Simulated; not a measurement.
# Forces and charges in random alloy of the monoclinic HfO2 with Si on Hf sites line, x = 0.125 (96 atoms), part 2 of 2

Aim: energy, forces, charges and density of states of random alloy of the monoclinic HfO2 with Si on Hf sites line, x = 0.125 (96 atoms) at a fixed geometry.

Kohn-Sham DFT, PBE, PAW (set soft_2), plane waves.

The cell: 28 Hf, 64 O and 4 Si. The host structure and its lattice constant were typed by rule, without a check against the phase diagram. Sampling is at Γ alone, for a cell whose shortest periodic width is 10 Å. Spin–orbit coupling is left out.

So far. Step 2 (Plane-wave single point): The stored curve holds about 904 of the 1128 electrons; the rest, give or take the few that broadening carries across the Fermi level, lie in deeper levels below its range.

### 2. Plane-wave single point (continued)

Electrostatic potential energy in the bc plane at fractional x = 0.359, with atoms of Hf and Si within 0.2 Å of it. With pseudopotentials it is smooth inside the atoms' cores, unlike the true potential.

Ten even steps from '_' (-27 eV) to '@' (19 eV), each cell a mean:
```
++##%%@@@@@@@@@@@@@@@@%%++--::==**%%@@@@@@@@@@@@@@@@##++==
__--##@@@@@@@@@@@@@@%%**::______--##@@@@@@@@@@@@@@%%==____
__::##@@@@@@@@@@@@@@%%++..__..__::##@@@@@@@@@@@@@@%%--____
..++%%@@@@@@@@@@@@@@%%##--____..++%%@@@@@@@@@@@@@@%%**::__
##%%@@@@@@@@@@@@@@@@@@%%##++++**%%%%@@@@@@@@@@@@@@@@%%##**
@@@@@@@@@@@@%%%%%%%%@@@@@@%%%%@@@@@@@@@@%%%%##%%%%@@@@@@@@
@@@@@@@@@@##++----++##%%@@@@@@@@@@@@@@%%**==----**%%@@@@@@
@@@@@@@@%%++..______==%%@@@@@@@@@@@@@@##--______::**%%@@@@
@@@@@@@@%%==__....__--##@@@@@@@@@@@@@@##::__..__..**%%@@@@
@@@@@@@@%%**::____..++%%@@@@@@@@@@@@@@##==..____--##%%@@@@
@@@@@@@@@@%%##++++**%%@@@@@@@@@@@@@@@@%%##**++++##%%@@@@@@
%%@@@@@@@@@@@@%%%%%%@@@@%%####%%%%@@@@@@@@%%%%%%@@@@@@%%%%
==##%%@@@@@@@@@@@@@@%%##++--::==##%%@@@@@@@@@@@@@@@@%%**==
__--##@@@@@@@@@@@@@@%%++..______==##@@@@@@@@@@@@@@%%++..__
__..**@@@@@@@@@@@@@@%%++____..__--##@@@@@@@@@@@@@@%%==____
..==%%@@@@@@@@@@@@@@%%**--____::++%%@@@@@@@@@@@@@@%%**::__
##%%@@@@@@@@@@@@@@@@@@%%##++++**%%@@@@@@@@@@@@@@@@@@%%##**
@@@@@@@@@@@@%%%%%%%%@@@@%%%%%%%%@@@@@@@@%%%%##%%%%@@@@@@@@
@@@@@@@@@@%%**----++##%%@@@@@@@@@@@@@@%%**--::--**%%@@@@@@
@@@@@@@@%%++..______==##@@@@@@@@@@@@@@##--______::**%%@@@@
@@@@@@@@%%++__....__--##@@@@@@@@@@@@@@**::__..__..**%%@@@@
@@@@@@@@%%**::____..++%%@@@@@@@@@@@@@@##==..__..==##@@@@@@
@@@@@@@@@@%%**++==**%%%%@@@@@@@@@@@@@@%%##**++**##%%@@@@@@
%%@@@@@@@@@@@@%%%%%%@@@@%%%%##%%%%@@@@@@@@%%%%%%@@@@@@%%%%
```
Columns run along b (10.3 Å; values clipped at the 3rd and 97th percentile), rows up along c (10.5 Å). Atoms in or near the plane, at fractional coordinates: Hf at (0.27, 0.14), Hf at (0.48, 0.40), Hf at (0.27, 0.64), Hf at (0.48, 0.90), Hf at (0.77, 0.15), Si at (0.98, 0.40), Hf at (0.77, 0.64), Si at (0.98, 0.90).

Valence density in the bc plane at fractional x = 0.359, with atoms of Hf and Si within 0.2 Å of it. It is the smooth field of the valence electrons, not physical close to the nuclei.

Values in e/Å³, 13 rows by 16 columns, each cell a mean:
```
 0  0  0  0  0  0  1  7  6  0  0  0  0  0  0  0
 0  0  0  0  0  0  2 17 13  1  0  0  0  0  0  0
 0  0  0  0  0  0  0  1  1  0  0  0  0  0  0  0
 0  0  0  1  4  1  0  0  0  0  0  1  4  1  0  0
 0  0  0  7 23  6  0  0  0  0  0  6 23  6  0  0
 0  0  0  1  4  1  0  0  0  0  0  1  4  1  0  0
 0  0  0  0  0  0  0  1  1  0  0  0  0  0  0  0
 0  0  0  0  0  0  2 19 11  1  0  0  0  0  0  0
 0  0  0  0  0  0  1  7  4  0  0  0  0  0  0  0
 0  0  0  0  0  0  0  0  0  0  0  0  1  0  0  0
 0  0  0  4 14  4  0  0  0  0  0  5 17  4  0  0
 0  0  0  4 16  4  0  0  0  0  0  4 14  4  0  0
 0  0  0  0  0  0  0  0  0  0  1  0  0  0  0  0
```
Columns run along b (10.3 Å), rows up along c (10.5 Å). Atoms in or near the plane, at fractional coordinates: Hf at (0.27, 0.14), Hf at (0.48, 0.40), Hf at (0.27, 0.64), Hf at (0.48, 0.90), Hf at (0.77, 0.15), Si at (0.98, 0.40), Hf at (0.77, 0.64), Si at (0.98, 0.90).

Mean Löwdin charges: Hf +1.42, O -0.66, Si +1.39 e.

### 3. Distances and neighbours

Bonds and neighbours are counted at the geometry of the runs.

Density 9.34 g/cm³, 11.36 Å³ an atom.

g(r), total and by pair (bins of 0.2 Å):

```
r (Å)  total   O-O  O-Hf  O-Si  Hf-Hf  Hf-Si  Si-Si
 1.90   0.19  0.00  0.43  0.43   0.00   0.00   0.00
 2.10   3.29  0.00  7.37  7.62   0.00   0.00   0.00
 2.30   1.17  0.00  2.66  2.33   0.00   0.00   0.00
 2.50   0.97  2.19  0.00  0.00   0.00   0.00   0.00
 2.70   1.03  2.31  0.00  0.00   0.00   0.00   0.00
 2.90   1.27  2.85  0.00  0.00   0.00   0.00   0.00
 3.10   0.14  0.32  0.00  0.00   0.00   0.00   0.00
 3.30   0.56  0.60  0.00  0.00   2.79   2.12   0.00
 3.50   1.20  0.80  0.52  0.54   5.27   6.47   4.49
 3.70   1.12  0.92  1.61  1.59   0.00   0.00   0.00
 3.90   1.46  1.08  1.43  1.45   3.10   3.01   3.52
 4.10   0.91  1.38  0.56  0.50   0.41   0.48   0.00
 4.30   0.98  0.34  1.86  1.83   0.00   0.00   0.00
 4.50   1.34  0.50  2.34  2.38   0.66   0.77   0.00
 4.70   0.68  1.10  0.44  0.46   0.00   0.00   0.00
 4.90   0.83  0.27  1.59  1.64   0.00   0.00   0.00
 5.10   1.03  1.54  0.26  0.26   2.07   2.22   0.00
 5.30   1.21  1.91  0.58  0.53   0.99   0.70   3.90
 5.50   1.02  1.16  1.13  1.13   0.00   0.00   0.00
 5.70   1.07  0.87  1.07  1.04   1.81   2.11   1.62
 5.90   0.83  0.77  0.84  0.93   1.00   0.90   0.00
 6.10   0.92  1.19  0.67  0.68   0.86   0.52   2.89
 6.30   0.94  1.42  0.39  0.34   1.25   1.47   0.00
 6.50   1.09  0.44  1.54  1.60   1.80   2.10   0.00
 6.70   1.02  1.18  0.89  0.74   0.98   0.95   1.18
 6.90   1.00  0.35  1.82  1.86   0.31   0.17   1.17
 7.10   0.56  0.62  0.53  0.61   0.41   0.38   0.00
 7.30   1.48  1.58  1.16  1.13   2.29   2.55   1.04
```

The surroundings of O43, which bears the longest force, nearest first, numbered as they follow in the input and with coordinates relative to it.

```
atom      x      y      z  distance (Å)  Löwdin charge (e)     Fx     Fy  Fz (eV/Å)
 O43   0.00   0.00   0.00          0.00              -0.64  -2.29   2.48       1.29
Hf88   1.67  -1.06   0.30          2.00               1.41   1.08  -0.40       0.98
Si39  -1.17   1.47   0.75          2.02               1.38   1.56   0.10       0.97
Hf38  -0.74  -0.65  -1.87          2.11               1.43  -0.99  -0.18      -0.15
 O89   0.99  -1.71  -1.56          2.52              -0.62  -0.80   0.29      -0.32
 O45  -2.34   0.47  -0.86          2.53              -0.68   0.65   0.35       0.59
 O42   0.45   0.80  -2.55          2.71              -0.63  -0.73   0.95      -1.90
 O30  -0.46   0.84   2.65          2.81              -0.64  -0.47   0.65      -2.15
 O68   0.57   2.55   1.07          2.83              -0.65  -0.70   0.68      -1.93
 O92   0.57  -2.60   1.02          2.85              -0.64  -0.50  -0.05      -0.02
 O47  -1.81  -2.20  -0.67          2.93              -0.69   0.05   0.50      -0.04
 O93   2.76   0.48  -0.88          2.93              -0.67   0.30  -0.48       0.18
 O96   2.35   0.37   1.73          2.94              -0.68   0.05   0.00      -0.10
```

### 4. Results

```
free energy per atom                             : -4991.7003 eV/atom
density                                          : 9.342 g/cm³
pressure                                         : 3.58 GPa
r.m.s. force component                           : 0.8011 eV/Å
gap (highest filled to lowest empty level) : 2.067 eV
wall time of the 1 DFT run                       : 21 s
```

The highest filled and lowest empty levels differ by 2.07 eV at Γ alone; the mesh holds the band edges only if they fold onto it, so the gap at this level can be narrower or closed.

**Limits.** The geometry was built by rule, was displaced at random and isn't relaxed at this level: its force components are 0.80 eV/Å r.m.s. The pressure of 3.6 GPa belongs to a cell and atoms that aren't relaxed at this level.

Measured cost: 21 s on 4 threads of Intel Xeon 6975P-C (Granite Rapids), shared host (SCF and DOS, PBE, Hf7SiO16, 96 atoms, k-mesh 1×1×1, cutoff 420 eV).

[Logs are printed without paths, hosts, clocks, repeated set-up lines and the standing remarks that a program may print on its own settings, such as how far it seeks lower states.]

[Hosts, paths, dates, database ids (printed as entryN), source tags and the programs' standing remarks are cut or masked in the printed files.]
